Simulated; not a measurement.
Computed results, one entry a study.

```
6-layer 1T-ZrSSe (AA) in a perpendicular field
1.0
     3.68795    0.00000    0.00000
    -1.84398    3.19386    0.00000
     0.00000    0.00000   50.51587
Se Zr S
6 6 6
Direct
  0.66667 0.33333 0.17816
  0.66667 0.33333 0.29502
  0.66667 0.33333 0.41156
  0.66667 0.33333 0.52807
  0.66667 0.33333 0.64461
  0.66667 0.33333 0.76134
  0.00000 0.00000 0.21087
  0.00000 0.00000 0.32762
  0.00000 0.00000 0.44415
  0.00000 0.00000 0.56066
  0.00000 0.00000 0.67720
  0.00000 0.00000 0.79396
  0.33333 0.66667 0.23870
  0.33333 0.66667 0.35545
  0.33333 0.66667 0.47198
  0.33333 0.66667 0.58849
  0.33333 0.66667 0.70504
  0.33333 0.66667 0.82184
# method: plane-wave DFT, PBE-D3(BJ), built-in PAW (and 1 further level or step)
# program: unnamed code
# settings of one run: cutoff 420 eV, 12×12×1 k-mesh, Fermi-Dirac occupations, smearing width 0.02585 eV, 6 layers, stack 6-layer 1T-ZrSSe (AA), PAW set soft 2
# cost: 6 runs, 62 min in all on 4 threads of Arm Neoverse V1, shared host (the runs of this entry)
# notes: The program’s warnings: xc potential rough in thin density. Semilocal functionals give gaps that are too small, and excitons are not included. Spin-orbit coupling is left out.
# gap without field: 0.435 eV
# ionisation energy, upper face: 5.72 eV
# electron affinity, upper face: 5.28 eV
# step between the vacuum levels: -0.0391 eV
# equivalent conductor thickness, atoms held: 31.0 Å
```

[Logs are printed without paths, hosts, clocks, repeated set-up lines and the standing remarks that a program may print on its own settings, such as how far it seeks lower states.]

[Hosts, paths, dates, database ids (printed as entryN), source tags and the programs' standing remarks are cut or masked in the printed files.]

[Maps of the electrostatic potential energy from the program leave out the sawtooth potential of an applied field or a dipole correction, so their vacuum need not be flat; planar profiles and work functions include it.]
